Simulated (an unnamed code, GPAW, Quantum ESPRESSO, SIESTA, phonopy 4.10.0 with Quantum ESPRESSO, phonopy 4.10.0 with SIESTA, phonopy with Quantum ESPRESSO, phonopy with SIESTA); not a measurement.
# BaSc3 (Fm-3m): zone-centre modes from displaced atoms

Aim: the zone-centre modes of BaSc3 (Fm-3m) from the forces on displaced atoms, in more than one program.

Method: DFT PBE, plane waves, GBRV ultrasoft pseudopotentials (first level), in Quantum ESPRESSO 7.5.

Most raw output is cut from this account.

The structure was built from a prototype and need not be the compound's stable phase.

## 1. The structure

The structure is cubic, space group Fm-3m (No. 225). The conventional cell has a = 8.092 Å, b = 8.092 Å, c = 8.092 Å, α = 90.00°, β = 90.00°, γ = 90.00°. Ba has 8 Sc at 3.50 Å nearest. Sc has 8 Sc at 3.50 Å nearest. Nearest to Sc lie 4 Sc at 3.50 Å and 4 Ba at 3.50 Å. Farther neighbours are not listed.

## 2. A probe with smearing

A cheap run with smearing and empty bands tells whether the crystal has a gap, which sets the smearing width and the k meshes later on.

This step: DFT PBE, scalar-relativistic, plane waves, PAW; PAW set soft_1 (unnamed code).

Input file input.yaml:

```yaml
crystal:
  lattice:
    - [-4.04613257, 0.0, 4.04613257]
    - [0.0, 4.04613257, 4.04613257]
    - [-4.04613257, 4.04613257, 0.0]
  atoms:
    - { symbol: Ba, position: [0.0, 0.0, 0.0] }
    - { symbol: Sc, position: [0.5, 0.5, 0.5] }
    - { symbol: Sc, position: [0.75, 0.75, 0.75] }
    - { symbol: Sc, position: [0.25, 0.25, 0.25] }
kpoints:
  mp_grid: { grid: [4, 4, 4] }
hamiltonian:
  xc: pbe
  pseudopotentials: { kind: paw, paw: { folder: soft_1 } }
scf:
  occupations: { method: gaussian, width: 0.1 }
output:
  forces: true
  stress: true
  eigenvalues: true
```

Launch:

```
$ dft run input.yaml --threads 4 --pin off --max-ram 9216MiB --backend cpu --events-out ev --progress --plain --runs-dir out
```

Run time: 1.1 s. Hardware: 4 threads of Arm Neoverse V2, shared host; peak memory 0.41 GiB; 2.6 s of CPU time.

Worked out from the results:

| Property | Result |
| --- | --- |
| pressure | -2.874 GPa |
| volume per atom | 33.12 Å³ |
| gap on the k-mesh | 0 eV |

No gap opens on this mesh, so smearing is kept; the start stands at -2.9 GPa.

## 3. Relaxing the cell, Quantum ESPRESSO PBE

A level has its own equilibrium cell, which is sought here; levels that aren't relaxed below take the first one's cell. Plane waves with GBRV ultrasoft potentials: the basis doesn't move with the atoms and converges with the cutoff.

This step: DFT PBE, plane waves, GBRV ultrasoft pseudopotentials (Quantum ESPRESSO 7.5).

Input file relax.py:

```python
import os
import numpy as np
from ase.io import read, write
from ase.calculators.espresso import Espresso, EspressoProfile
from ase.constraints import FixSymmetry
from ase.optimize import BFGS
from ase.filters import FrechetCellFilter

def calculator(label):
    return Espresso(profile=EspressoProfile(command='mpirun -n 4 pw.x -nk 4', pseudo_dir=os.path.abspath('pseudo')), directory=label,
                    pseudopotentials={'Ba': 'Ba.upf', 'Sc': 'Sc.upf'}, kpts=(10, 10, 10),
                    input_data=dict(ecutwfc=54.0, ecutrho=324.0, occupations='smearing', smearing='fd', degauss=0.00735, conv_thr=1e-10,
                                    mixing_beta=0.7, electron_maxstep=200, tprnfor=True, tstress=True, disk_io='none'))

atoms = read('POSCAR')
atoms.set_constraint(FixSymmetry(atoms, symprec=1e-3))
atoms.calc = calculator('relax')
opt = BFGS(FrechetCellFilter(atoms), trajectory='relax.traj')
if not opt.run(fmax=0.002, steps=80):
    raise RuntimeError('relaxation not converged')
print('cell', atoms.cell.cellpar().round(4), 'volume per atom', round(atoms.get_volume() / len(atoms), 4))
```

Input file POSCAR:

```
Ba Sc
 1.0000000000000000
    -4.0461325700000002    0.0000000000000000    4.0461325700000002
     0.0000000000000000    4.0461325700000002    4.0461325700000002
    -4.0461325700000002    4.0461325700000002    0.0000000000000000
 Ba  Sc 
   1   3
Direct
 -0.0000000000000000  0.0000000000000000 -0.0000000000000000
  0.5000000000000000  0.5000000000000000  0.5000000000000000
  0.7500000000000000  0.7500000000000000  0.7500000000000000
  0.2500000000000000  0.2500000000000000  0.2500000000000000
```

Launch:

```
$ python relax.py
```

The steps of the relaxation:

```csv
step,energy less that of the first step (eV),volume (Å³)
1,0.0000,132.48
2,-0.0117,131.73
3,-0.0970,120.13
4,-0.0977,121.00
5,-0.0977,120.95
```

```csv
"conventional cell, symmetrised",before,after,change
a (Å),8.092,7.850,-3.0 %
b (Å),8.092,7.850,-3.0 %
c (Å),8.092,7.850,-3.0 %
volume (Å³/atom),33.12,30.24,-8.7 %
```

Final coordinates:

```
CELL_PARAMETERS angstrom
-3.92513 0.00000 3.92513
0.00000 3.92513 3.92513
-3.92513 3.92513 0.00000
ATOMIC_POSITIONS crystal
Ba 0.00000 0.00000 0.00000
Sc 0.50000 0.50000 0.50000
Sc 0.75000 0.75000 0.75000
Sc 0.25000 0.25000 0.25000
```

Worked out from the results:

```yaml
volume_per_atom: 30.24 Å³
```

The cutoff is raised for this step, since the stress converges more slowly than the forces and a low one would shrink the cell.

## 4. Forces on displaced atoms, Quantum ESPRESSO PBE (own cell)

At the zone centre all cells move alike, so single atoms of the unit cell are moved, by 0.02 Å along the few directions that symmetry leaves unlike.

Input file forces.py:

```python
import os
import numpy as np
from ase.io import read, write
from ase.calculators.espresso import Espresso, EspressoProfile
from glob import glob

def calculator(label):
    return Espresso(profile=EspressoProfile(command='mpirun -n 4 pw.x -nk 4', pseudo_dir=os.path.abspath('pseudo')), directory=label,
                    pseudopotentials={'Ba': 'Ba.upf', 'Sc': 'Sc.upf'}, kpts=(10, 10, 10),
                    input_data=dict(ecutwfc=40.0, ecutrho=240.0, occupations='smearing', smearing='fd', degauss=0.00735, conv_thr=1e-10,
                                    mixing_beta=0.7, electron_maxstep=200, tprnfor=True, tstress=False, disk_io='none'))

forces = []
for name in sorted(glob('POSCAR-*')):
    atoms = read(name, format='vasp')
    atoms.calc = calculator(name.replace('POSCAR', 'disp'))
    forces.append(atoms.get_forces())
    print(name, 'energy', round(atoms.get_potential_energy(), 6), 'eV  largest force', round(float(abs(forces[-1]).max()), 5), 'eV/A', flush=True)
np.save('forces.npy', np.array(forces))
```

Input file POSCAR:

```
Ba Sc
 1.0000000000000000
    -3.9251268999999973    0.0000000000000000    3.9251268999999978
     0.0000000000000000    3.9251268999999946    3.9251268999999978
    -3.9251268999999978    3.9251268999999951    0.0000000000000000
 Ba  Sc 
   1   3
Direct
  0.0000000000000000  0.0000000000000000  0.0000000000000000
  0.5000000000000000  0.5000000000000000  0.5000000000000000
  0.7499999999999998  0.7500000000000001  0.7500000000000001
  0.2500000000000000  0.2500000000000000  0.2500000000000000
```

Input file displace.py:

```python
import phonopy
from phonopy.interface.calculator import read_crystal_structure, write_supercells_with_displacements

cell, info = read_crystal_structure('POSCAR', interface_mode='vasp')
ph = phonopy.Phonopy(cell, supercell_matrix=[1, 1, 1], primitive_matrix='P')
ph.generate_displacements(distance=0.02)
write_supercells_with_displacements('vasp', ph.supercell, ph.supercells_with_displacements)
ph.save('phonopy_disp.yaml')
print(len(ph.supercells_with_displacements), 'displaced supercells of', len(ph.supercell), 'atoms')
```

Launch:

```
$ python displace.py
$ python forces.py
```

The largest force components lie between 0.032 and 0.043 eV/Å. The forces are taken at 40 Ry, well under the cutoff of the relaxation, so they carry a larger basis error.

## 5. From forces to phonons, Quantum ESPRESSO PBE (own cell)

Forces over shifts give the constants, symmetry fills in the rest, and the drift of the forces is removed so that the acoustic modes vanish at Γ.

Input file phonons.py:

```python
import numpy as np
import phonopy

ph = phonopy.load('phonopy_disp.yaml', produce_fc=False, is_nac=False)
f = np.load('forces.npy')
ph.forces = f - f.mean(axis=1, keepdims=True)
ph.produce_force_constants()
ph.symmetrize_force_constants()
ph.run_qpoints([[0, 0, 0]])
print('THz', np.round(ph.qpoints.frequencies[0], 3))
ph.set_irreps([0, 0, 0], degeneracy_tolerance=0.05)
ph.show_irreps()
```

Launch:

```
$ python phonons.py
```

Worked out from the results:

- highest optical zone-centre mode (no LO-TO term): 162.0 cm⁻¹
- lowest optical zone-centre mode: 103.3 cm⁻¹

No LO-TO term; unit eigenvectors of the mass-weighted matrix. The modes at Γ (shares of kinetic energy by element, %):

```csv
mode,frequency (cm⁻¹),symmetry,Ba %,Sc %
1,0.0,T1u,50,50
2,0.0,T1u,50,50
3,0.0,T1u,50,50
4,103.3,T1u,45,55
5,103.3,T1u,45,55
6,103.3,T1u,45,55
7,109.3,T2g,0,100
8,109.3,T2g,0,100
9,109.3,T2g,0,100
10,162.0,T1u,4,96
11,162.0,T1u,4,96
12,162.0,T1u,4,96
```

Displacements in mode 5 (103.3 cm⁻¹), the largest set to 1:
```
Ba1  0.60  0.00  0.00
Sc2 -1.00  0.00  0.00
Sc3 -0.42  0.00  0.00
Sc4 -0.42  0.00  0.00
```

Displacements in mode 9 (109.3 cm⁻¹), the largest set to 1:
```
Ba1  0.00  0.00  0.00
Sc2  0.00  0.00  0.00
Sc3 -1.00  0.31  0.16
Sc4  1.00 -0.31 -0.16
```

The lowest optical mode at Γ lies at 103 cm⁻¹.

## 6. Displaced cells, GPAW PBE szp(dzp)

Atomic orbitals (szp(dzp)) on a grid make a smaller and less complete basis than plane waves.

This step: DFT PBE, scalar-relativistic, numerical atomic orbitals (szp(dzp)), GPAW PAW setups (GPAW 26.7.0).

Input file forces.py:

```python
import os
import numpy as np
from ase.io import read, write
from gpaw import GPAW, FermiDirac
from glob import glob
from ase.parallel import parprint, world

def calculator(label):
    return GPAW(mode='lcao', basis='szp(dzp)', h=0.14, xc='PBE', kpts={'size': (10, 10, 10), 'gamma': True},
                occupations=FermiDirac(0.1), convergence={'density': 1e-7}, maxiter=200, txt=label + '.txt')

forces = []
for name in sorted(glob('POSCAR-*')):
    atoms = read(name, format='vasp')
    atoms.calc = calculator(name.replace('POSCAR', 'disp'))
    forces.append(atoms.get_forces())
    parprint(name, 'energy', round(atoms.get_potential_energy(), 6), 'eV  largest force', round(float(abs(forces[-1]).max()), 5), 'eV/A', flush=True)
if world.rank == 0:
    np.save('forces.npy', np.array(forces))
```

POSCAR is that of step 4.

displace.py is that of step 4.

Launch:

```
$ python displace.py
$ mpirun -n 4 gpaw python forces.py
```

The run was cut off at its time limit.

The time allotted to this level ran out, so this level gives no phonons.

## 7. Displaced cells, SIESTA PBE DZP

Strictly confined atomic orbitals (DZP) keep the basis small; forces then carry an error of the basis and a ripple from the real-space grid.

This step: DFT PBE, numerical atomic orbitals (DZP), PseudoDojo norm-conserving pseudopotentials converted to PSML (SIESTA 5.4.2).

Input file forces.py:

```python
import os
import numpy as np
from ase.io import read, write
from ase.units import Rydberg
from ase.calculators.siesta import Siesta
from ase.calculators.siesta.parameters import Species
from glob import glob

def calculator(label):
    return Siesta(label='siesta', directory=label, command='mpirun -n 4 siesta < PREFIX.fdf > PREFIX.out', xc='PBE', basis_set='DZP',
                  energy_shift=0.002 * Rydberg, mesh_cutoff=800 * Rydberg, spin='non-polarized', pseudo_path=os.path.abspath('pseudo'), symlink_pseudos=True,
                  species=[Species(symbol=e, basis_set='DZP', pseudopotential=e + '.psml') for e in ['Ba', 'Sc']],
                  fdf_arguments={'kgrid.MonkhorstPack': ['10 0 0 0.0', '0 10 0 0.0', '0 0 10 0.0'], 'SCF.DM.Tolerance': 1e-6, 'MaxSCFIterations': 200, 'SCF.MustConverge': True,
                                 'ElectronicTemperature': '0.1 eV', 'SCF.Mixer.Weight': 0.2, 'SCF.Mixer.History': 8, 'Diag.ParallelOverK': True,
                                 'Grid.CellSampling': ['0.5 0.5 0.0', '0.5 0.0 0.5', '0.0 0.5 0.5']})

forces = []
for name in sorted(glob('POSCAR-*')):
    atoms = read(name, format='vasp')
    atoms.calc = calculator(name.replace('POSCAR', 'disp'))
    forces.append(atoms.get_forces())
    print(name, 'energy', round(atoms.get_potential_energy(), 6), 'eV  largest force', round(float(abs(forces[-1]).max()), 5), 'eV/A', flush=True)
np.save('forces.npy', np.array(forces))
```

POSCAR is that of step 6.

displace.py is that of step 6.

Launch:

```
$ python displace.py
$ python forces.py
```

The job ended after 4.4 min (4 MPI ranks; 18 min of CPU time).

Worked out from the results:

```yaml
net_force_left_over_by_displaced_cell: 1.00e-4, 6.00e-5, 1.20e-4 eV/Å
```

The largest force components lie between 0.040 and 0.080 eV/Å.

## 8. From forces to phonons, SIESTA PBE DZP

phonons.py is that of step 5.

Launch:

```
$ python phonons.py
```

Worked out from the results:

```yaml
highest_optical_zone_centre_mode_no_lo_to_term: 181.4 cm⁻¹
lowest_optical_zone_centre_mode: 126.3 cm⁻¹
```

No LO-TO term; unit eigenvectors of the mass-weighted matrix. Modes at Γ, with each element's share of the kinetic energy:

```csv
mode,frequency (cm⁻¹),symmetry,Ba %,Sc %
1,0.0,T1u,50,50
2,0.0,T1u,50,50
3,0.0,T1u,50,50
4,126.3,T2g,0,100
5,126.3,T2g,0,100
6,126.3,T2g,0,100
7,131.0,T1u,32,68
8,131.0,T1u,32,68
9,131.0,T1u,32,68
10,181.4,T1u,17,83
11,181.4,T1u,17,83
12,181.4,T1u,17,83
```

Displacements in mode 4 (126.3 cm⁻¹), the largest set to 1:
```
Ba1  0.00  0.00  0.00
Sc2  0.00  0.00  0.00
Sc3  1.00 -0.08  0.11
Sc4 -1.00  0.08 -0.11
```

Displacements in mode 11 (181.4 cm⁻¹), the largest set to 1:
```
Ba1 -0.41  0.00  0.00
Sc2 -0.74  0.00  0.00
Sc3  1.00  0.00  0.00
Sc4  1.00  0.00  0.00
```

The highest optical mode goes from 162 cm⁻¹ in the first level to 181 cm⁻¹ in the same cell.

## 9. The two compared: Quantum ESPRESSO PBE GBRV ultrasoft 40 (own cell) and SIESTA PBE DZP

Both runs label their modes, so like is set beside like.

Numbers from this step:

* root-mean-square difference: 21.87 cm⁻¹
* largest difference: 27.72 cm⁻¹

Optical modes, paired by symmetry label. Frequencies side by side, by row:

```csv
q (reciprocal lattice),mode,Quantum ESPRESSO PBE GBRV ultrasoft 40 (own cell) (cm⁻¹),SIESTA PBE DZP (cm⁻¹)
0 0 0,4,103.3,131
0 0 0,5,103.3,131
0 0 0,6,103.3,131
0 0 0,7,109.3,126.3
0 0 0,8,109.3,126.3
0 0 0,9,109.3,126.3
0 0 0,10,162,181.4
0 0 0,11,162,181.4
0 0 0,12,162,181.4
```

The largest difference on the solved modes is 27.7 cm⁻¹, 17 % of the first level's highest frequency, on a mode that goes from 103 to 131 cm⁻¹. With one functional a miss of this size is no scatter between programs: it points to the atomic-orbital basis or the pseudopotentials of the second run.

## 10. The ladder

Results are set side by side.

Optical modes at the zone centre, no LO-TO term. Levels:

```csv
level,volume (Å³/atom),highest (cm⁻¹),median (cm⁻¹),lowest optical (cm⁻¹),imaginary modes
Quantum ESPRESSO PBE GBRV ultrasoft 40 (own cell),30.24,162,109.3,103.3,0
SIESTA PBE DZP,30.24,181.4,131,126.3,0
```

The highest mode spans 162.0 to 181.4 cm⁻¹ over the rows.

## 11. Summary of results

```json
{"space group after relaxation": "Fm-3m", "highest and lowest optical mode, Quantum ESPRESSO PBE GBRV ultrasoft 40 (own cell)": "162 and 103 cm⁻¹", "highest and lowest optical mode, SIESTA PBE DZP": "181 and 126 cm⁻¹", "highest optical zone-centre mode (no LO-TO term) (first level)": "162.0 cm⁻¹"}
```

With Quantum ESPRESSO PBE the optical modes of BaSc3 at the zone centre run from 103 to 162 cm⁻¹, so it is stable at Γ. In the first level's cell, SIESTA PBE DZP misses Quantum ESPRESSO PBE GBRV ultrasoft 40 by 14 % of its highest frequency (root mean square). No phonons were obtained from GPAW PBE szp(dzp). No row of the table has an imaginary mode at the zone centre; other wavevectors were not solved. These are harmonic frequencies at zero temperature: anharmonic shifts and linewidths and thermal expansion are left out. Spin-orbit coupling is left out, which can matter for the heavy elements here. In a metal the frequencies hang on the k mesh and the smearing, most of all near Kohn anomalies. The runs are without spin polarisation, although the cell has an odd electron count or an open d or f shell, so a magnetic state was not tested. The structure is a hypothetical one, built on a prototype. The electrons are smeared by 0.1 eV in the forces, which acts like an electron temperature; in a metal or semimetal, modes can move by several per cent with it and with the k mesh.

[Host names and launcher messages were left out of these logs when they were recorded.]

[Logs are printed without paths, hosts, clocks, repeated set-up lines and the standing remarks that a program may print on its own settings, such as how far it seeks lower states.]

[Hosts, paths, dates, database ids (printed as entryN), source tags and the programs' standing remarks are cut or masked in the printed files.]
